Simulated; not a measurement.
# Ni3Ir, from a guessed structure to a relaxed one

This structure for Ni3Ir is made up. Its elements were placed in a known structure type with a cell scaled to their sizes. What cell does the guess relax to, and how far off was it?

Method: DFT, PBEsol, plane-wave PAW, files of the set soft_1, scalar-relativistic, ferromagnetic start, cell and ions relaxed at zero pressure; PAW set soft_1, in the first sound run; inputs show where later runs differ.

**1. The structure**

Symmetry: Pm-3m, No. 221, cubic system. Conventional cell: a = 3.381 Å, b = 3.381 Å, c = 3.381 Å, α = 90.00°, β = 90.00°, γ = 90.00°. Nearest to Ir lie 12 Ni at 2.39 Å. Nearest to Ni lie 8 Ni at 2.39 Å and 4 Ir at 2.39 Å. Farther neighbours are not listed.

Coordinates:

```cif
data_structure
_symmetry_space_group_name_H-M 'P 1'
_symmetry_Int_Tables_number 1
_cell_length_a 3.3810
_cell_length_b 3.3810
_cell_length_c 3.3810
_cell_angle_alpha 90.000
_cell_angle_beta 90.000
_cell_angle_gamma 90.000
_cell_volume 38.65
loop_
_atom_site_label
_atom_site_type_symbol
_atom_site_fract_x
_atom_site_fract_y
_atom_site_fract_z
_atom_site_occupancy
Ir1 Ir 0.00000 0.00000 0.00000 1
Ni2 Ni 0.50000 0.50000 0.00000 1
Ni3 Ni 0.00000 0.50000 0.50000 1
Ni4 Ni 0.50000 0.00000 0.50000 1
```

**2. Relaxing cell and atoms**

The guessed cell has no reason to be at equilibrium. It is relaxed with the atoms, within the space group of the guess.

input.yaml reads:

```yaml
crystal:
  lattice:
    - [3.381, 0.0, 0.0]
    - [0.0, 3.381, 0.0]
    - [0.0, 0.0, 3.381]
  atoms:
    - { symbol: Ir, position: [0.0, 0.0, 0.0], spin: 0.6 }
    - { symbol: Ni, position: [0.5, 0.5, 0.0], spin: 1.0 }
    - { symbol: Ni, position: [0.0, 0.5, 0.5], spin: 1.0 }
    - { symbol: Ni, position: [0.5, 0.0, 0.5], spin: 1.0 }
magnetization:
  spin_polarized: true
kpoints:
  mp_grid: { grid: [8, 8, 8] }
scf:
  occupations: { method: fermi_dirac, width: 0.05 }
hamiltonian:
  xc: pbesol
  pseudopotentials: { kind: paw, paw: { folder: soft_1 }, xc_functional: pbe }
relax:
  f_tol: 0.015
  max_steps: 70
  cell: {}
output:
  forces: true
  stress: true
```

Run with:

```bash
$ dft run input.yaml --threads 4 --pin off --max-ram 8192MiB --backend cpu --events-out ev --progress --plain --runs-dir out
```

Numbers of over 12 decimals in the logs are rounded to 6 here.

The log of the run:

```text
Engine: dft, aarch64-unknown-linux-gnu
Pseudopotentials: kind: paw
Pseudopotential: Ir, paw, valence charge 17, recommended cutoff 420 eV (normal), soft_1/Ir.paw
Pseudopotential: Ni, paw, valence charge 18, recommended cutoff 420 eV (normal), soft_1/Ni.paw
Functional definition: PBEsol
  exchange = pbesol_x
  correlation = pbesol_c
Crystal: 4 atoms, lattice volume = 38.649 Å³
Basis set: ecut = 420 eV, 739 PW (Γ), exchange–correlation on 48×48×48 points (8 copies of the dense FFT grid, shifted against one another)
Bands: 45, of which v1, the nominal top of the filled ones, is band 36 counted from 1 (35 counted from 0)
Symmetry: 48 space group operations
Space group: Pm-3m (ITA 221), of the structure as read, at distance tolerance 3.4e-5 Å
Magnetic group: BNS 221.92 (UNI 1594), of the structure as read, at distance tolerance 3.4e-5 Å
k-points: 35 of 512
Non-local potential: Ir, projectors of the file, l = 0: 3, l = 1: 2, l = 2: 2, l = 3: 1
Non-local potential: Ni, projectors of the file, l = 0: 3, l = 1: 2, l = 2: 3, l = 3: 1
PAW form: soft (Blöchl's): semilocal exchange-correlation on the pseudo side does not see the compensation charge
PAW frozen core: Ir, regenerated for the run's functional, and the local potential with it (the file was generated under x = pbe(κ = 0.804, μ = 0.219515), c = pbe(β = 0.066725))
PAW frozen core: Ni, regenerated for the run's functional, and the local potential with it (the file was generated under x = pbe(κ = 0.804, μ = 0.219515), c = pbe(β = 0.066725))
PAW one-centre angular grid: Ir, 590 points (default); XC on 64 Gauss nodes
PAW one-centre angular grid: Ni, 590 points (default); XC on 64 Gauss nodes
Initial density: superposition of atomic densities (chi_scale 0.1, normalization cell)
Starting moments: Σ|m| = 3.6 μB on 4 of 4 sites
Initial wavefunctions: pseudopotential atomic-orbital guess
Functional: x = pbesol(κ = 0.804, μ = 0.123457), c = pbesol(β = 0.046)
SCF iter   1: F=—  HF=-29210.907548 eV  |F-HF|=—  |Δ(HF+E_count)|=         —  Δρ=7.98e-2 (↑5.97e-2 ↓7.98e-2)  dr2=4.13e0  dr2_m=7.13e-2  M=3.116 μB ∫|m|=3.196 μB  β_m=0.30  ethr=3.10e-3  ⟨swp⟩=6.0  Hψ=11202  notcnv=0  defer=3
Mixer restart at iter 1: flushing history
preconditioner: auto → Kerker (q_TF=auto, 3.019 Å⁻¹)  [metal: Δε(μ)=0.011 eV  Ē_g=10.600 eV  σ=0.050 eV  W_gap=0.05  n_scr=18 (ndim 8)  ℏωp=37.3 eV  f_vac=0.000  D(μ)=4.85/eV (n_scr^D=80)]
spin=Collinear: Kerker preconditioning applied to the charge; magnetization (m = ρ↑ − ρ↓) channel mixes plain (no charge-response kernel on spin).
SCF iter   2: F=—  HF=-29210.202838 eV  |F-HF|=—  |Δ(HF+E_count)|=   7.05e-1  Δρ=2.11e-2 (↑2.02e-2 ↓2.11e-2)  dr2=5.28e-1  dr2_m=2.23e-2  M=2.937 μB ∫|m|=3.033 μB  β_m=0.32  ethr=3.10e-3  ⟨swp⟩=2.5  Hψ=5296  notcnv=0  defer=134
SCF iter   3: F=—  HF=-29211.528687 eV  |F-HF|=—  |Δ(HF+E_count)|=    1.33e0  Δρ=2.09e-2 (↑1.41e-2 ↓2.09e-2)  dr2=3.00e-1  dr2_m=4.53e-2  M=2.756 μB ∫|m|=2.868 μB  β_m=0.60  ethr=7.43e-4  ⟨swp⟩=2.3  Hψ=3697  notcnv=0  defer=136
SCF iter   4: F=—  HF=-29213.580549 eV  |F-HF|=—  |Δ(HF+E_count)|=    2.05e0  Δρ=3.82e-2 (↑6.48e-3 ↓3.82e-2)  dr2=4.23e-1  dr2_m=1.32e-1  M=2.318 μB ∫|m|=2.460 μB  β_m=0.13  ethr=4.23e-4  ⟨swp⟩=3.1  Hψ=5598  notcnv=0  defer=139
SCF iter   5: F=—  HF=-29213.409387 eV  |F-HF|=—  |Δ(HF+E_count)|=   1.71e-1  Δρ=1.75e-2 (↑1.75e-2 ↓1.08e-2)  dr2=5.65e-2  dr2_m=5.86e-2  M=2.327 μB ∫|m|=2.452 μB  β_m=0.34  ethr=4.23e-4  ⟨swp⟩=2.6  Hψ=5030  notcnv=0  defer=148
SCF iter   6: F=—  HF=-29214.055910 eV  |F-HF|=—  |Δ(HF+E_count)|=         —  Δρ=9.01e-2 (↑9.01e-2 ↓6.57e-2)  dr2=1.65e-1  dr2_m=2.14e0  M=0.217 μB ∫|m|=0.314 μB  β_m=1.00  ethr=7.95e-5  ⟨swp⟩=2.6  Hψ=5227  notcnv=0  defer=152
Mixer restart at iter 6: flushing history
SCF iter   7: F=—  HF=-29214.258910 eV  |F-HF|=—  |Δ(HF+E_count)|=   2.03e-1  Δρ=4.53e-2 (↑2.84e-2 ↓4.53e-2)  dr2=1.13e0  dr2_m=2.69e-2  M=0.088 μB ∫|m|=0.120 μB  β_m=0.67  ethr=7.04e-5  ⟨swp⟩=3.1  Hψ=7235  notcnv=0  defer=151
SCF iter   8: F=—  HF=-29214.387172 eV  |F-HF|=—  |Δ(HF+E_count)|=   1.28e-1  Δρ=3.56e-2 (↑3.56e-2 ↓2.59e-2)  dr2=6.81e-1  dr2_m=9.30e-3  M=0.048 μB ∫|m|=0.066 μB  β_m=0.52  ethr=7.04e-5  ⟨swp⟩=4.4  Hψ=8783  notcnv=0  defer=146
SCF iter   9: F=—  HF=-29214.076054 eV  |F-HF|=—  |Δ(HF+E_count)|=   3.11e-1  Δρ=9.31e-3 (↑1.74e-3 ↓9.31e-3)  dr2=2.71e-2  dr2_m=7.49e-3  M=0.041 μB ∫|m|=0.058 μB  β_m=0.76  ethr=7.04e-5  ⟨swp⟩=3.1  Hψ=7652  notcnv=0  defer=147
SCF iter  10: F=—  HF=-29214.074284 eV  |F-HF|=—  |Δ(HF+E_count)|=   1.77e-3  Δρ=2.78e-3 (↑2.78e-3 ↓1.97e-3)  dr2=4.12e-3  dr2_m=7.01e-5  M=0.005 μB ∫|m|=0.007 μB  β_m=0.88  ethr=3.82e-5  ⟨swp⟩=2.0  Hψ=4795  notcnv=0  defer=146
SCF iter  11: F=—  HF=-29214.074931 eV  |F-HF|=—  |Δ(HF+E_count)|=   6.46e-4  Δρ=1.40e-3 (↑1.40e-3 ↓6.32e-4)  dr2=8.49e-4  dr2_m=6.75e-5  M=0.004 μB ∫|m|=0.006 μB  β_m=0.92  ethr=5.81e-6  ⟨swp⟩=1.7  Hψ=3549  notcnv=0  defer=146
SCF iter  12: F=—  HF=-29214.074686 eV  |F-HF|=—  |Δ(HF+E_count)|=   2.44e-4  Δρ=2.72e-4 (↑2.72e-4 ↓2.05e-4)  dr2=4.95e-5  dr2_m=4.44e-7  M=0.000 μB ∫|m|=0.001 μB  β_m=0.96  ethr=1.20e-6  ⟨swp⟩=2.0  Hψ=4046  notcnv=0  defer=146
SCF iter  13: F=—  HF=-29214.074677 eV  |F-HF|=—  |Δ(HF+E_count)|=   9.09e-6  Δρ=5.65e-5 (↑4.25e-5 ↓5.65e-5)  dr2=3.52e-6  dr2_m=4.06e-8  M=0.000 μB ∫|m|=0.000 μB  β_m=0.98  ethr=6.97e-8  ⟨swp⟩=2.2  Hψ=4665  notcnv=0  defer=146
SCF iter  14: F=—  HF=-29214.074678 eV  |F-HF|=—  |Δ(HF+E_count)|=   3.98e-7  Δρ=1.40e-5 (↑9.55e-6 ↓1.40e-5)  dr2=2.10e-7  dr2_m=3.57e-9  M=0.000 μB ∫|m|=0.000 μB  β_m=0.99  ethr=4.95e-9  ⟨swp⟩=2.1  Hψ=4760  notcnv=0  defer=146
SCF iter  15: F=—  HF=-29214.074678 eV  |F-HF|=—  |Δ(HF+E_count)|=   2.31e-8  Δρ=2.22e-6 (↑2.22e-6 ↓8.08e-7)  dr2=1.79e-9  dr2_m=3.86e-10  M=0.000 μB ∫|m|=0.000 μB  β_m=0.99  ethr=2.96e-10  ⟨swp⟩=2.0  Hψ=5054  notcnv=0  defer=146
SCF iter  16: F=-29214.074678 eV  HF=-29214.074678 eV  |F-HF|=8.20e-9  |Δ(HF+E_count)|=   2.56e-9  Δρ=2.30e-6 (↑2.30e-6 ↓2.25e-6)  dr2=8.72e-9  dr2_m=6.27e-13  M=0.000 μB ∫|m|=0.000 μB  ethr=2.53e-12  ⟨swp⟩=2.1  Hψ=9958  notcnv=0
WARN: the starting moments were not kept: the SCF closed with an absolute magnetisation of 2.3e-6 μB, where they sum to 3.6 μB in size (4 sites). That is at most 0.1 of that sum. Measured as dr2_m measures the in/out step, that magnetisation stands 3.3e-12 eV from none, at or under the dr2_threshold of 1.0e-7 eV: it is no larger than a step whose dr2_m would equal this threshold. The system may hold no moment; this S [...]
SCF 1 converged in 16 iterations: F = -29214.074678 eV  dr2 = 8.72e-9
[...]
SCF iter  10: F=-29215.206931 eV  HF=-29215.206931 eV  |F-HF|=5.62e-8  |Δ(HF+E_count)|=   8.61e-9  Δρ=6.55e-6 (↑6.55e-6 ↓6.06e-6)  dr2=6.18e-8  dr2_m=3.72e-11  M=-0.000 μB ∫|m|=0.000 μB  ethr=2.85e-10  ⟨swp⟩=2.6  Hψ=10138  notcnv=0
the starting moments were not kept: the SCF closed with an absolute magnetisation of 3.7e-5 μB, where they sum to 3.6 μB in size (4 sites). That is at most 0.1 of that sum. Measured as dr2_m measures the in/out step, that magnetisation stands 8.4e-10 eV from none, at or under the dr2_threshold of 4.0e-7 eV: it is no larger than a step whose dr2_m would equal this threshold.
SCF 3 converged in 10 iterations: F = -29215.206931 eV  dr2 = 6.18e-8
relax step   3: F+E_penalty+E_count = -29215.20693142 eV  Δ(F+E_penalty+E_count) = -1.215e-1 eV  max|allowed force component| = 2.630e-29 eV/Å  Δτ_max = 0.0000 Å  P = +3.860 GPa  Ω = 44.688 Å³  energy of the carried Pulay correction = -4.642e-3 eV  (10 SCF iters, dr2 threshold 4.00e-7 eV, accepted)
[...]
relax step   4: F+E_penalty+E_count = -29215.21360441 eV  Δ(F+E_penalty+E_count) = -6.673e-3 eV  max|allowed force component| = 4.733e-29 eV/Å  Δτ_max = 0.0000 Å  P = -0.059 GPa  Ω = 45.294 Å³  energy of the carried Pulay correction = -5.071e-3 eV  (12 SCF iters, dr2 threshold 4.00e-7 eV, accepted)
[...]
relax step   5: F+E_penalty+E_count = -29215.21361277 eV  Δ(F+E_penalty+E_count) = -8.354e-6 eV  max|allowed force component| = 1.181e-28 eV/Å  Δτ_max = 0.0000 Å  P = -0.002 GPa  Ω = 45.285 Å³  energy of the carried Pulay correction = -5.065e-3 eV  (7 SCF iters, dr2 threshold 8.64e-9 eV, accepted)
[...]
relax step   6: F+E_penalty+E_count = -29215.22285224 eV  Δ(F+E_penalty+E_count) = -9.239e-3 eV  max|allowed force component| = 9.072e-29 eV/Å  Δτ_max = 0.0000 Å  P = +0.435 GPa  Ω = 45.285 Å³  stress off target by 4.35e-1 GPa  SCF on the basis re-selected at this cell (its energy is not comparable with the rows above)  (12 SCF iters)
[...]
relax step   7: F+E_penalty+E_count = -29215.22291220 eV  Δ(F+E_penalty+E_count) = -5.995e-5 eV  max|allowed force component| = 1.183e-29 eV/Å  Δτ_max = 0.0000 Å  P = +0.013 GPa  Ω = 45.355 Å³  energy of the carried Pulay correction = -3.847e-5 eV  (8 SCF iters, dr2 threshold 4.00e-7 eV, accepted)
iter 1 solved again at ethr=3.36e-8 eV; its pass at ethr=3.10e-3 eV (dr2=2.38e-5 eV) is discarded
SCF iter   1: F=—  HF=-29215.222901 eV  |F-HF|=—  |Δ(HF+E_count)|=         —  Δρ=6.82e-5 (↑6.82e-5 ↓6.81e-5)  dr2=1.81e-7  dr2_m=2.74e-10  M=-0.000 μB ∫|m|=0.000 μB  β_m=0.65  ethr=3.36e-8  ⟨swp⟩=3.2  Hψ=20185  notcnv=0
preconditioner: auto → none  [metal: Δε(μ)=0.024 eV  Ē_g=9.533 eV  σ=0.050 eV  W_gap=0.12  n_scr=6 (ndim 8)  ℏωp=34.4 eV  f_vac=0.000  D(μ)=6.46/eV (n_scr^D=92)]
SCF iter   2: F=—  HF=-29215.222915 eV  |F-HF|=—  |Δ(HF+E_count)|=   1.46e-5  Δρ=2.41e-5 (↑2.40e-5 ↓2.41e-5)  dr2=2.96e-8  dr2_m=1.10e-10  M=-0.000 μB ∫|m|=0.000 μB  β_m=0.62  ethr=2.54e-10  ⟨swp⟩=2.2  Hψ=5100  notcnv=0
SCF iter   3: F=—  HF=-29215.222916 eV  |F-HF|=—  |Δ(HF+E_count)|=   2.99e-7  Δρ=8.57e-6 (↑8.57e-6 ↓7.69e-6)  dr2=5.16e-8  dr2_m=1.11e-10  M=-0.000 μB ∫|m|=0.000 μB  β_m=0.44  ethr=4.17e-11  ⟨swp⟩=2.0  Hψ=5667  notcnv=0
SCF iter   4: F=—  HF=-29215.222916 eV  |F-HF|=—  |Δ(HF+E_count)|=   7.87e-9  Δρ=1.10e-6 (↑1.10e-6 ↓2.40e-7)  dr2=3.55e-10  dr2_m=1.21e-10  M=-0.000 μB ∫|m|=0.000 μB  β_m=0.65  ethr=4.17e-11  ⟨swp⟩=2.5  Hψ=5595  notcnv=0
SCF iter   5: F=—  HF=-29215.222916 eV  |F-HF|=—  |Δ(HF+E_count)|=   6.38e-9  Δρ=7.80e-7 (↑7.80e-7 ↓3.09e-7)  dr2=1.06e-10  dr2_m=1.09e-10  M=-0.000 μB ∫|m|=0.000 μB  β_m=0.82  ethr=1.00e-12  ⟨swp⟩=2.2  Hψ=4103  notcnv=0
SCF iter   6: F=—  HF=-29215.222916 eV  |F-HF|=—  |Δ(HF+E_count)|=  4.37e-10  Δρ=4.14e-7 (↑4.14e-7 ↓3.70e-7)  dr2=2.73e-10  dr2_m=3.24e-11  M=0.000 μB ∫|m|=0.000 μB  β_m=0.65  ethr=1.00e-12  ⟨swp⟩=2.0  Hψ=4778  notcnv=0
SCF iter   7: F=—  HF=-29215.222916 eV  |F-HF|=—  |Δ(HF+E_count)|=  1.82e-10  Δρ=2.20e-7 (↑2.20e-7 ↓1.44e-7)  dr2=2.00e-11  dr2_m=1.09e-11  M=0.000 μB ∫|m|=0.000 μB  β_m=0.69  ethr=1.00e-12  ⟨swp⟩=2.0  Hψ=4190  notcnv=0
SCF iter   8: F=-29215.222916 eV  HF=-29215.222916 eV  |F-HF|=2.18e-11  |Δ(HF+E_count)|=  1.20e-10  Δρ=9.71e-8 (↑9.46e-8 ↓9.71e-8)  dr2=2.80e-11  dr2_m=2.40e-15  M=0.000 μB ∫|m|=0.000 μB  ethr=1.00e-12  ⟨swp⟩=3.0  Hψ=10543  notcnv=0
the starting moments were not kept: the SCF closed with an absolute magnetisation of 2.8e-7 μB, where they sum to 3.6 μB in size (4 sites). That is at most 0.1 of that sum. Measured as dr2_m measures the in/out step, that magnetisation stands 5.0e-14 eV from none, at or under the dr2_threshold of 4.0e-11 eV: it is no larger than a step whose dr2_m would equal this threshold.
SCF 8 converged in 8 iterations: F = -29215.222916 eV  dr2 = 2.80e-11
relax step   8: F+E_penalty+E_count = -29215.22291569 eV  Δ(F+E_penalty+E_count) = -3.498e-6 eV  max|allowed force component| = 3.155e-29 eV/Å  Δτ_max = 0.0000 Å  P = +0.013 GPa  Ω = 45.355 Å³  stress off target by 1.29e-2 GPa  SCF on the basis re-selected at this cell (its energy is not comparable with the rows above)  (8 SCF iters)
basis re-selected at this cell: Δ(F+E_penalty+E_count) = -3.498e-6 eV, ΔP = +0.000 GPa vs the last step (what re-selecting the basis moved, of the pressure what is left beyond the Pulay correction that the steps carried, after the strain that the cell walked since its last selection, with what the two solves' SCF thresholds leave and, on support functions, any second-order correction that the steps lacked; it is no m [...]
SCF converged after 8 iterations
Magnetization: 0.0000 μB (35.5000 up, 35.5000 down)
Absolute magnetization: 0.0000 μB (∫|ρ↑−ρ↓|, with the PAW one-centre terms)
Spin contamination: 0.0000 ħ² per cell (⟨S²⟩ above its minimum at these occupations)
Per-site moments (μB) at R_I (Å): [(4.78410931052793e-8, 1.040203), (7.56600858891974e-8, 1.040203), (7.566008560092424e-8, 1.040203), (7.566008557802958e-8, 1.040203)]
Free energy (F): -29215.222916 eV
Harris-Foulkes:  -29215.222916 eV  (|F-HF|=2.18e-11)
Internal energy: -29215.167890 eV  (E = F + TS)
E sigma→0 (E₀):  -29215.195403 eV
Entropy (-TS):   -0.055026 eV (-13.756 meV/atom)
Fermi energy:    20.784625 eV
--- Per-component energies (eV) ---
  E_band       = -872.839954
  E_kinetic    = 1562.012603
  E_local      = -9273.577161  (includes V_loc(G=0)·N_el)
  E_nonlocal   = -152.447354
  E_hartree    = 4877.023726
  E_xc         = -567.031991
  E_vxc        = -694.487309  (∫ρ·V_xc dr)
  E_paw        = -13993.303239  (= ΣΔE_a)
  E_vpaw       = -2068.390800  (= ΣTr[D̂ρ^β])
  E_aug_tail   = 0.002783  (compensation charges beyond the density's cutoff)
  E_ewald      = -11668.704472
  E_core_change = 0.857216  (= ΣΔE_core)
  E_smearing   = -0.055026  (= −TS)
  E_closure    = -0.000000  (closes the sum)
  Σ components = -29215.222916   (vs F -29215.222916, Δ=0.00e0)
--- Forces (eV/Å), atoms counted from 1 ---
  atom   1  Ir     0.00000000    -0.00000000     0.00000000
  atom   2  Ni    -0.00000000    -0.00000000    -0.00000000
  atom   3  Ni    -0.00000000    -0.00000000    -0.00000000
  atom   4  Ni     0.00000000     0.00000000    -0.00000000
  max |Σ_I F_I| component: 4.21e-29 eV/Å
--- Stress (GPa, compression-positive) ---
        0.012859       0.000000       0.000000
        0.000000       0.012859      -0.000000
        0.000000      -0.000000       0.012859
  P = ⅓ Tr σ = 0.0129 GPa (0.129 kbar)
--- Relaxed structure (6 steps of the walk, 6 accepted, 2 SCFs on fresh bases) ---
  F+E_penalty+E_count = -29215.22291569 eV   max|allowed force component| = 3.155e-29 eV/Å   (the final SCF, on the basis selected at the relaxed cell)
  cell:  # Å, volume = 45.3553 Å³
    - [3.566229, 0, 0]
    - [0, 3.566229, 0]
    - [0, 0.0, 3.566229]
  atoms:
    - { symbol: Ir, position: [0, 0, 0] }
    - { symbol: Ni, position: [0.5, 0.5, 0] }
    - { symbol: Ni, position: [0, 0.5, 0.5] }
    - { symbol: Ni, position: [0.5, 0, 0.5] }
```

Wall time 21 s (4 threads of Arm Neoverse V1, shared host); peak memory 0.44 GiB; 75 s of CPU time.

The steps of the relaxation:

```tsv
step	energy less that of the first step (eV)	largest force component (eV/Å)	pressure (GPa)	volume (Å³)
1	0.0000	0.0000	64.06	38.65
2	-1.0108	0.0000	17.82	42.83
3	-1.1323	0.0000	3.86	44.69
4	-1.1389	0.0000	-0.06	45.29
5	-1.1389	0.0000	0.00	45.28
6*	-1.1482	0.0000	0.44	45.28
7	-1.1482	0.0000	0.01	45.36
8*	-1.1482	0.0000	0.01	45.36
```

Relaxation steps marked * repeat the geometry before them on a plane-wave basis chosen anew for their cell, so energy and pressure can jump there.

Forces are held to the 48 operations that the run works with; a distortion that breaks them can't arise in this run.

```tsv
conventional cell, symmetrised	before	after	change
a (Å)	3.381	3.566	+5.5 %
b (Å)	3.381	3.566	+5.5 %
c (Å)	3.381	3.566	+5.5 %
volume (Å³/atom)	9.66	11.34	+17.4 %
```

Final coordinates:

```cif
data_structure
_symmetry_space_group_name_H-M 'P 1'
_symmetry_Int_Tables_number 1
_cell_length_a 3.5662
_cell_length_b 3.5662
_cell_length_c 3.5662
_cell_angle_alpha 90.000
_cell_angle_beta 90.000
_cell_angle_gamma 90.000
_cell_volume 45.36
loop_
_atom_site_label
_atom_site_type_symbol
_atom_site_fract_x
_atom_site_fract_y
_atom_site_fract_z
_atom_site_occupancy
Ir1 Ir 0.00000 0.00000 0.00000 1
Ni2 Ni 0.50000 0.50000 0.00000 1
Ni3 Ni 0.00000 0.50000 0.50000 1
Ni4 Ni 0.50000 0.00000 0.50000 1
```

Numbers from this step:

- free energy: -29215.2229 eV
- energy at zero smearing: -29215.1954 eV
- smearing term TS: 0.05503 eV
- Fermi energy: 20.78 eV
- electrons: 71
- symmetry operations: 48
- pressure: 0.01286 GPa

The shortest distance of each pair, which need not be the same contact before and after:

```tsv
pair	guess (Å)	relaxed (Å)
Ir–Ni	2.391	2.522
Ni–Ni	2.391	2.522
Ir–Ir	3.381	3.566
```

The relaxation ends with a pressure of 0.01 GPa. The starting moments have collapsed: the run ends non-magnetic.

(Continued in part 2 of 2.)

[Logs are printed without paths, hosts, clocks, repeated set-up lines and the standing remarks that a program may print on its own settings, such as how far it seeks lower states.]

[Hosts, paths, dates, database ids (printed as entryN), source tags and the programs' standing remarks are cut or masked in the printed files.]
